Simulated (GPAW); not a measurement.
# Pb chain with an O atom bridging one bond: current against bias, fitted and tested on a withheld row

System: Pb chain with an O atom bridging one bond, 10 Pb and 1 O in the cell. Cell as run: a = 9.000, b = 9.000, c = 29.200 Å, angles 90.0, 90.0, 90.0°, 11 atoms. From the study “A Pb chain with an O atom bridging one bond: converging a transmission”.

Method: GPAW LCAO, PAW setups; Landauer transmission from Green's functions with principal layers (ASE), zero bias; GPAW LCAO, PAW setups; Landauer transmission from Green's functions with principal layers (ASE), zero bias (GPAW 26.7.0). Settings shared by all rows: szp(dzp) basis, LDA, grid spacing 0.18 Å, smearing width 0.1 eV, energies (-2, 2, 0.05) eV, broadening 0.0001 eV, 1×1×3 SCF mesh, 13 k-points along the leads, period 8.7 Å, temperature 500 K. The geometry was built from estimated bond lengths and not relaxed, so the numbers describe this model structure. Spin-orbit coupling is left out, which matters for the heavy atoms here. The currents use the zero-bias T(E) throughout, which holds only while the bias is small against the distance to the nearest feature.

Current through one cell, from the zero-bias transmission. not self-consistent under bias; the bias window is split evenly.

Computed values, one withheld:

| bias (V) | current (μA) |
| --- | --- |
| 0.1 | 7.6 |
| 0.2 | 15.2 |
| 0.5 | 37.7 |
| 1 | ? |
| 1.5 | 99.6 |
| 2 | 119.1 |

Q: Choose a law, fit it, and give the withheld current (bias = 1 V).

**Law.** With a transmission fixed at zero bias and a window split evenly, the current is odd in the bias: the first term is the conductance and the next ones follow the change of the transmission across the window. In symbols, I = c1 V + c3 V³ + c5 V⁵, with current in μA.

**Fit.** Least squares on 5 rows gives c1 = 76.514, c3 = -4.8196 and c5 = 0.14464.

| bias (V) | computed | fit | computed − fit |
| --- | --- | --- | --- |
| 0.1 | 7.6 | 7.65 | -0.05 |
| 0.2 | 15.2 | 15.26 | -0.06 |
| 0.5 | 37.7 | 37.66 | 0.04 |
| 1.5 | 99.6 | 99.60 | 0.00 |
| 2 | 119.1 | 119.10 | 0.00 |

In this fit the linear term is a conductance of 0.988 G₀ (G₀ = 77.48 μS).

**Prediction.** At bias = 1 V the law predicts 71.84 μA. The computed value is 72.8 μA, 0.96 above the prediction (1.3 % of it). The row lies between fitted rows, so this is an interpolation. The miss is 24 times the rms residual of the fit, 0.04.

The run (GPAW, transmission, LDA, LCAO, Pb10O, 11 atoms, k-mesh 1×1×3, basis szp(dzp), transverse mesh 1×1) took 52 s on 2 threads of Intel Xeon Platinum 8559C (Emerald Rapids), shared host.

[Hosts, paths, dates, database ids (printed as entryN), source tags and the programs' standing remarks are cut or masked in the printed files.]
